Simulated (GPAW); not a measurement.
# K chain with one Ag atom in line: current against bias, fitted and tested on a withheld row

System: K chain with one Ag atom in line, 10 K and 1 Ag in the cell. Cell as run: a = 9.000, b = 9.000, c = 43.460 Å, angles 90.0, 90.0, 90.0°, 11 atoms. From the study “A K chain with one Ag atom in line: transmission at several levels”.

Method: GPAW LCAO, PAW setups; Landauer transmission from Green's functions with principal layers (ASE), zero bias; GPAW LCAO, PAW setups; Landauer transmission from Green's functions with principal layers (ASE), zero bias (GPAW 26.7.0). Settings shared by all rows: DZP basis, PBE, grid spacing 0.2 Å, smearing width 0.1 eV, energies (-2, 2, 0.05) eV, broadening 0.0001 eV, 1×1×2 SCF mesh, 9 k-points along the leads, period 12.3 Å, temperature 200 K. The geometry was built from estimated bond lengths and not relaxed, so the numbers describe this model structure. The run had no spin polarisation, so a magnetic state, which chains and small molecules with open shells often have, wasn't tested. The currents use the zero-bias T(E) throughout, which holds only while the bias is small against the distance to the nearest feature.

Current through one cell, from the zero-bias transmission. not self-consistent under bias; the bias window is split evenly.

Computed values, one withheld:

```
bias (V)  current (μA)
     0.1          2.92
     0.2          5.81
     0.5         14.17
       1             ?
     1.5         34.99
       2         43.46
```

**Question.** Choose a law, fit it, and give the withheld current (bias = 1 V).

**Law.** With a transmission fixed at zero bias and a window split evenly, the current is odd in the bias: the first term is the conductance and the next ones follow the change of the transmission across the window. In symbols, I = c1 V + c3 V³ + c5 V⁵, with current in μA.

**Fit.** Least squares on 5 rows gives c1 = 29.2047, c3 = -3.5688 and c5 = 0.42502.

```
bias (V)  computed     fit  computed − fit
     0.1      2.92   2.917           0.003
     0.2      5.81   5.813          -0.003
     0.5     14.17  14.170           0.000
     1.5     34.99  34.990           0.000
       2     43.46  43.460           0.000
```

In this fit the linear term is a conductance of 0.377 G₀ (G₀ = 77.48 μS).

**Prediction.** At bias = 1 V the law predicts 26.061 μA. The computed value is 26.30 μA, 0.239 above the prediction (0.9 % of it). The row lies between fitted rows, so this is an interpolation. The miss is 130 times the rms residual of the fit, 0.002.

Run time: 76 s on 1 thread of Arm Neoverse V2, shared host (GPAW, transmission, PBE, LCAO, K10Ag, 11 atoms, k-mesh 1×1×2, basis dzp, transverse mesh 1×1).

[Logs are printed without paths, hosts, clocks, repeated set-up lines and the standing remarks that a program may print on its own settings, such as how far it seeks lower states.]

[Hosts, paths, dates, database ids (printed as entryN), source tags and the programs' standing remarks are cut or masked in the printed files.]
